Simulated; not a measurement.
# Si_i (6-fold void) (+2) in a 54-atom cell of SiC (F-43m), part 2 of 2

One charge state (+2) of a self-interstitial in SiC (F-43m), run in a cell of 54 host atoms with 1 Si put in.

Plane-wave PAW DFT, r2SCAN; relaxation and single points of a defect supercell at fixed charge in a uniform background.

So far. Step 2 (Relaxation, r2SCAN): Among the atoms that came to bonding distance: Si1–Si55 2.38 Å (from 2.83); C2–Si55 1.84 Å (from 2.83); Si7–Si55 2.36 Å (from 2.83).

### Step 3. Levels and charges at this geometry

Level of this step: plane-wave PAW DFT, r2SCAN; single point of a charged defect supercell on the structure relaxed with r2SCAN; PAW set soft_1.

This run also reports how far each state near the gap is spread.

The input, qp2.point/input.yaml:

```yaml
crystal:
  checkpoint: "../qp2.relax.run"
  host: checkpoint
total_charge: 2
basis:
  ecutwfc: 500
  xc_grid: 2
hamiltonian:
  xc: r2scan
  pseudopotentials: { kind: paw, paw: { folder: soft_1 } }
kpoints:
  mp_grid: { grid: [2, 2, 2], shift: [0.5, 0.5, 0.5] }
scf:
  occupations: { method: fixed }
  max_iter: 80
output:
  forces: true
  eigenvalues: true
  charged_corrections:
    epsilon: 7.06
    static_epsilon: 10.43
    defect_position: [0.208333, 0.208333, 0.708333]
  eigenstates: { localisation: true }
  populations: true
  band_densities: [{ bands: [v1, v1] }, { bands: [c1, c1] }]
  write_density: true
  write_potential: true
  volumetric_format: npy
checkpoint:
  read: "../qp2.relax.run"
  write: "../qp2.point.run"
  compress: false
  write_wavefunctions: false
  write_every: 100000
```

Launch:

```sh
> dft run input.yaml --threads 4 --pin off --max-ram 7536MiB --backend cpu --events-out ev --progress --plain --runs-dir out
```

Numbers of over 12 decimals in the logs are rounded to 6 here.

Output:

```text
[...]
Warning: the atoms were moved onto the symmetric positions of the space group found under crystal.symmetry.tolerance 1.0e-5 (fractional; [...]
Warning: checkpoint.read: the run can stay near the saved state's solution: 35 site(s) moved relative to the saved geometry (max |Δs| = 5.712e-6 fractional); [...]
crystal.checkpoint: the structure is that of <dir>, a `relax` run, at its step 12: its result, under r2scan at a charge of 2 e; 55 atoms read, 0 with a starting moment; crystal.structure_sha256 for this input is
[...]
Crystal: 55 atoms, lattice volume = 558.142 Å³
Basis set: ecut = 500 eV, 14163 PW (Γ), exchange–correlation on 144×144×144 points (8 copies of the dense FFT grid, shifted against one another)
Bands: 164, of which v1, the nominal top of the filled ones, is band 109 counted from 1 (108 counted from 0)
Symmetry: 2 space group operations
[...]
k-points: 3 of 8 (time reversal used)
[...]
SCF iter   1: F=—  HF=-24719.412294 eV  |F-HF|=—  |Δ(HF+E_count)|=         —  Δρ=1.82e-6  dr2=2.03e-8  dr2_τ=3.02e-8  ethr=5.22e-7  ⟨swp⟩=4.7  Hψ=3258  notcnv=0  defer=159
eigensolver tolerance schedule: the retry pair's looser diagonalisation over-reported the residual by 56002.87 of it (diagonalisation noise at an unbounded share of the residual, at the tolerance the schedule requests for it); [...]
[...]
SCF iter   2: F=—  HF=-24719.412066 eV  |F-HF|=—  |Δ(HF+E_count)|=   2.28e-4  Δρ=1.21e-6  dr2=8.94e-9  dr2_τ=8.20e-10  ethr=9.32e-12  ⟨swp⟩=25.3  Hψ=6023  notcnv=0
SCF iter   3: F=-24719.412066 eV  HF=-24719.412066 eV  |F-HF|=1.89e-10  |Δ(HF+E_count)|=  2.51e-10  Δρ=7.40e-7  dr2=2.80e-9  dr2_τ=3.64e-11  ethr=4.10e-12  ⟨swp⟩=6.0  Hψ=2650  notcnv=0
SCF 1 converged in 3 iterations: F = -24719.412066 eV  dr2 = 2.80e-9
[...]
SCF converged after 3 iterations
Free energy (F): -24719.412066 eV
[...]
Internal energy: -24719.412066 eV  (E = F + TS)
E sigma→0 (E₀):  -24719.412066 eV
Fermi energy:    12.010532 eV
[...]
--- Forces (eV/Å), atoms counted from 1 ---
  atom   1  Si     0.00003190     0.00003190     0.00079004
  atom   2  C      0.00155644     0.00155644     0.00032535
  [... 3 atoms left out ...]
  atom   6  C      0.00105265     0.00105265    -0.00321291
  [... 3 atoms left out ...]
  atom  10  C      0.00043682     0.00055696     0.00055297
  atom  11  Si    -0.00093682     0.00074503     0.00293962
  atom  12  C      0.00520678     0.00169701     0.00168314
  [... 10 atoms left out ...]
  atom  23  Si     0.00074503    -0.00093682     0.00293962
  atom  24  C      0.00169701     0.00520678     0.00168314
  [... 2 atoms left out ...]
  atom  27  Si     0.00206090     0.00206090     0.00034537
  [... 1 atom left out ...]
  atom  29  Si    -0.00229060    -0.00229060    -0.00393358
  [... 25 atoms left out ...]
  atom  55  Si    -0.00703725    -0.00703725     0.00299882
  max |Σ_I F_I| component: 5.25e-3 eV/Å
--- Charged-cell corrections in eV (Makov–Payne, q = +2.000 e, ε = 7.060 of the electrons, 10.430 with the ions) ---
[...]
E_corr1          = +1.430985  (monopole, q²α_M/2εL)
  F Makov-Payne    = n/a  (the rows are of the electrons' constant alone; dft place-levels tells what screens the charge)
[...]
--- Band table (eV) ---
[...]
[... further k-points left out ...]
--- Löwdin populations: 55 sites ---
  site symbol       q [e]
     0     Si      2.9114
     1      C      4.9313
  [... 3 atoms left out ...]
     5      C      4.9457
  [... 3 atoms left out ...]
     9      C      4.9615
    10     Si      2.9114
    11      C      4.9315
  [... 10 atoms left out ...]
    22     Si      2.9114
    23      C      4.9315
  [... 2 atoms left out ...]
    26     Si      2.9090
  [... 1 atom left out ...]
    28     Si      2.9008
  [... 25 atoms left out ...]
    54     Si      2.8225
  spilling = 0.011920 (of n_electrons = 218.000000)
--- Band densities, each state counted as filled ---
  window                                       electrons  max residual (eV)  cut levels
  bands: [v1, v1]                               2.000000             1.3e-9           0
  bands: [c1, c1]                               2.000000             1.1e-4           1
```

It took 12 s on 4 threads of Intel Xeon Gold 6455B (Sapphire Rapids), shared host; peak memory 2.1 GiB.

From eigenstates.tsv, first k-point; energies on the run's zero. The participation number counts the atoms that a state is spread over, of 55; bands count from 0.

| spin | band | energy (eV) | occupation | participation | largest share on | share |
| --- | --- | --- | --- | --- | --- | --- |
| both | 103 | 8.868 | 2.00 | 28.6 | C52 | 0.09 |
| both | 104 | 8.943 | 2.00 | 37.9 | C52 | 0.06 |
| both | 105 | 8.943 | 2.00 | 37.8 | C52 | 0.06 |
| both | 106 | 9.482 | 2.00 | 32.6 | C50 | 0.07 |
| both | 107 | 9.482 | 2.00 | 32.6 | C34 | 0.06 |
| both | 108 | 12.011 | 2.00 | 32.4 | Si55 | 0.08 |
| both | 109 | 12.178 | 0.00 | 43.8 | Si55 | 0.05 |
| both | 110 | 12.179 | 0.00 | 43.8 | Si55 | 0.05 |
| both | 111 | 12.703 | 0.00 | 35.8 | Si55 | 0.08 |
| both | 112 | 12.984 | 0.00 | 43.8 | Si17 | 0.04 |
| both | 113 | 12.984 | 0.00 | 43.8 | Si3 | 0.04 |

Under r2SCAN at the first k-point of a 2×2×2 shifted mesh, the highest filled state is spread over 32 of 55 atoms, and the lowest empty one, 0.17 eV above it, is spread over 44 of 55 atoms.

Löwdin populations of the atoms near the centre, and their excess over far atoms of the same element, which can also hold differences between inequivalent host sites (the log counts sites from 0):

| atom | distance from the centre (Å) | electrons | excess |
| --- | --- | --- | --- |
| Si55 | 0.93 | 2.823 | -0.099 |
| C6 | 1.75 | 4.946 | -0.015 |
| C12 | 1.76 | 4.931 | -0.029 |
| C24 | 1.77 | 4.931 | -0.029 |
| Si29 | 1.98 | 2.901 | -0.020 |
| Si11 | 1.99 | 2.911 | -0.010 |
| Si23 | 1.99 | 2.911 | -0.010 |
| C2 | 2.77 | 4.931 | -0.029 |

Smooth density of the highest filled band in the ab plane at fractional z = 0.708, through the centre, with atoms of Si and C within 0.45 Å of it.

Values in units of 1e-2 Å⁻³, 13 rows by 16 columns, each cell a mean:
```
0.2 0.2 0.3 0.5 0.6 0.3 0.3 0.7 0.8 1.1 0.7 0.2 0.3 0.5 0.5 0.3
0.2 0.3 0.3 0.4 0.5 0.4 0.2 0.5 0.7 0.7 0.6 0.2 0.4 0.6 0.7 0.4
0.3 0.5 0.4 0.2 0.2 0.2 0.3 0.4 0.3 0.2 0.2 0.3 0.6 0.5 0.5 0.4
0.2 0.5 0.3 0.1 0.1 0.1 0.2 0.3 0.2 0.1 0.2 0.3 0.4 0.3 0.2 0.1
0.4 0.4 0.3 0.2 0.2 0.2 0.1 0.1 0.2 0.3 0.4 0.2 0.1 0.3 0.8 0.7
0.4 0.2 0.3 0.3 0.2 0.1 0.1 0.1 0.1 0.2 0.3 0.1 0.1 0.4 0.8 1.1
0.5 0.6 0.8 0.6 0.3 0.2 0.3 0.3 0.2 0.1 0.2 0.2 0.3 0.4 0.7 0.7
0.4 0.8 1.3 0.7 0.4 0.2 0.4 0.4 0.2 0.1 0.1 0.2 0.4 0.3 0.3 0.4
0.2 0.3 0.5 0.3 0.2 0.1 0.2 0.2 0.1 0.1 0.2 0.1 0.1 0.3 0.4 0.3
0.2 0.2 0.8 1.1 0.7 0.2 0.3 0.5 0.3 0.3 0.2 0.1 0.1 0.3 0.6 0.6
0.5 0.4 0.6 1.2 0.9 0.4 0.9 0.9 0.4 0.3 0.2 0.2 0.2 0.3 0.3 0.4
0.7 1.3 0.7 0.3 0.4 0.3 0.9 1.1 0.4 0.3 0.3 0.4 0.5 0.4 0.3 0.3
0.3 0.7 0.8 0.3 0.2 0.2 0.4 0.6 0.4 0.4 0.4 0.3 0.3 0.3 0.2 0.2
```
Columns run along a (9.2 Å), rows up along b (9.2 Å). Atoms in or near the plane, at fractional coordinates: Si at (0.00, 0.00), C at (0.09, 0.09), Si at (0.99, 0.35), C at (0.09, 0.41), Si at (0.00, 0.67), C at (0.09, 0.75), Si at (0.35, 0.99), C at (0.41, 0.09), Si at (0.35, 0.35), C at (0.42, 0.42), Si at (0.33, 0.67), C at (0.42, 0.75), Si at (0.68, 0.00), C at (0.75, 0.08) and more.

Smooth density of the lowest empty band in the ab plane at fractional z = 0.708, through the centre, with atoms of Si and C within 0.45 Å of it.

Values in units of 1e-2 Å⁻³, 13 rows by 16 columns, each cell a mean:
```
0.9 1.2 0.6 0.6 0.4 0.3 1.0 1.4 0.6 0.3 0.4 0.2 0.4 0.6 0.5 0.3
0.4 0.7 0.6 0.4 0.4 0.2 0.3 0.6 0.6 0.3 0.2 0.2 0.3 0.6 0.7 0.5
0.4 0.6 0.3 0.2 0.2 0.3 0.7 0.5 0.2 0.2 0.2 0.3 0.5 0.3 0.5 0.5
0.3 0.8 0.6 0.2 0.2 0.2 0.4 0.5 0.3 0.1 0.2 0.2 0.4 0.3 0.2 0.2
0.7 0.8 0.5 0.2 0.2 0.2 0.3 0.3 0.2 0.2 0.2 0.2 0.2 0.2 0.3 0.4
0.4 0.9 0.7 0.4 0.2 0.1 0.3 0.4 0.3 0.2 0.2 0.2 0.2 0.3 0.4 0.3
1.1 1.1 0.8 0.5 0.4 0.4 0.4 0.4 0.3 0.3 0.2 0.4 0.4 0.3 0.8 1.1
1.7 1.7 0.9 0.4 0.4 0.3 0.7 0.6 0.3 0.3 0.3 0.3 0.7 0.5 0.5 1.4
0.3 0.5 0.7 0.3 0.4 0.6 0.3 0.4 0.2 0.1 0.3 0.3 0.3 0.3 0.2 0.3
0.3 0.5 1.9 2.0 0.8 0.3 0.4 0.4 0.3 0.2 0.2 0.2 0.2 0.3 0.4 0.5
0.9 1.0 1.2 2.7 1.9 0.5 0.5 0.6 0.6 0.4 0.3 0.4 0.2 0.3 0.5 0.6
0.7 1.6 1.5 0.7 1.0 0.6 1.2 1.4 0.8 0.9 0.7 0.8 0.6 0.5 0.9 1.0
1.0 0.7 1.1 0.7 0.3 0.3 1.4 1.8 0.5 0.6 0.7 0.4 0.5 0.4 0.5 1.1
```
Columns run along a (9.2 Å), rows up along b (9.2 Å). Atoms in or near the plane, at fractional coordinates: Si at (0.00, 0.00), C at (0.09, 0.09), Si at (0.99, 0.35), C at (0.09, 0.41), Si at (0.00, 0.67), C at (0.09, 0.75), Si at (0.35, 0.99), C at (0.41, 0.09), Si at (0.35, 0.35), C at (0.42, 0.42), Si at (0.33, 0.67), C at (0.42, 0.75), Si at (0.68, 0.00), C at (0.75, 0.08) and more.

Electrostatic potential energy in the ab plane at fractional z = 0.708, through the centre, with atoms of Si and C within 0.45 Å of it. With pseudopotentials it is smooth inside the atoms' cores, unlike the true potential.

Ten even steps from '0' (-33 eV) to '9' (12 eV), each cell a mean:
```
22699972113799851224899722
12689986212699985224899973
66799998755799998766899998
86789999976799999876899999
83148999962269999841389999
73005877772027877850048767
46325742356226732465237522
24778842226778722237778512
22699962223899852225899731
23699986323799985224899974
76899999766899998767899998
87799999976799999876899999
83258999961169999841389999
83005876772017877850047767
66314752245326732464247423
26767862124778722237788411
14788874112799852225899731
35787787534799984224899974
77887678877899998767899998
86688778876799999876899999
83137888851269999841389999
84004888861027877850038877
57424875576237742465237522
25888852136888731236788512
```
Columns run along a (9.2 Å; values clipped at the 3rd and 97th percentile), rows up along b (9.2 Å). Atoms in or near the plane, at fractional coordinates: Si at (0.00, 0.00), C at (0.09, 0.09), Si at (0.99, 0.35), C at (0.09, 0.41), Si at (0.00, 0.67), C at (0.09, 0.75), Si at (0.35, 0.99), C at (0.41, 0.09), Si at (0.35, 0.35), C at (0.42, 0.42), Si at (0.33, 0.67), C at (0.42, 0.75), Si at (0.68, 0.00), C at (0.75, 0.08) and more.

### Step 4. What came out

```yaml
charge: +2
total_moment: none, the run has no spin polarisation
energy_gained_in_the_first_finished_relaxation_of_this_state_as_set_up: 10.47 eV, from the start as set up
largest_displacement_from_the_places_given_at_the_start: 0.93 Å
neighbours_of_si55: C 1.83, C 1.84, C 1.84, C 1.84, Si 2.36, Si 2.36, Si 2.36, Si 2.38, Si 2.38, Si 2.38 Å
highest_filled_state_at_the_first_k_point: spread over 32 of 55 atoms
lowest_empty_state_at_the_first_k_point: 0.17 eV above it, spread over 44 of 55 atoms
```

In words: At charge +2 the cell relaxes by 10.47 eV from its start (a figure that depends in part on that start) in its first finished relaxation; after the last one (r2SCAN) atoms stand up to 0.93 Å from the places given at the start; at the first k-point the highest filled state is spread over 32 of 55 atoms and the lowest empty one lies 0.17 eV above it. The energy fell by 10.474 eV from the randomly displaced start; against the sites as typed, Si55 ends farthest off, by 0.93 Å, once the mean shift is taken out. Si55 ends 0.93 Å from where it was put, so the defect's name tells the start alone. Keep in mind: r2SCAN makes the gap too small and tends to spread out bound carriers.

[Logs are printed without paths, hosts, clocks, repeated set-up lines and the standing remarks that a program may print on its own settings, such as how far it seeks lower states.]

[Hosts, paths, dates, database ids (printed as entryN), source tags and the programs' standing remarks are cut or masked in the printed files.]

[A defect's name tells the site on which it was built; relaxed atoms can leave that site.]

[For some hosts the program warned that the k-mesh of the response run may be too coarse for force constants and the static dielectric constant; such warnings are not shown here.]
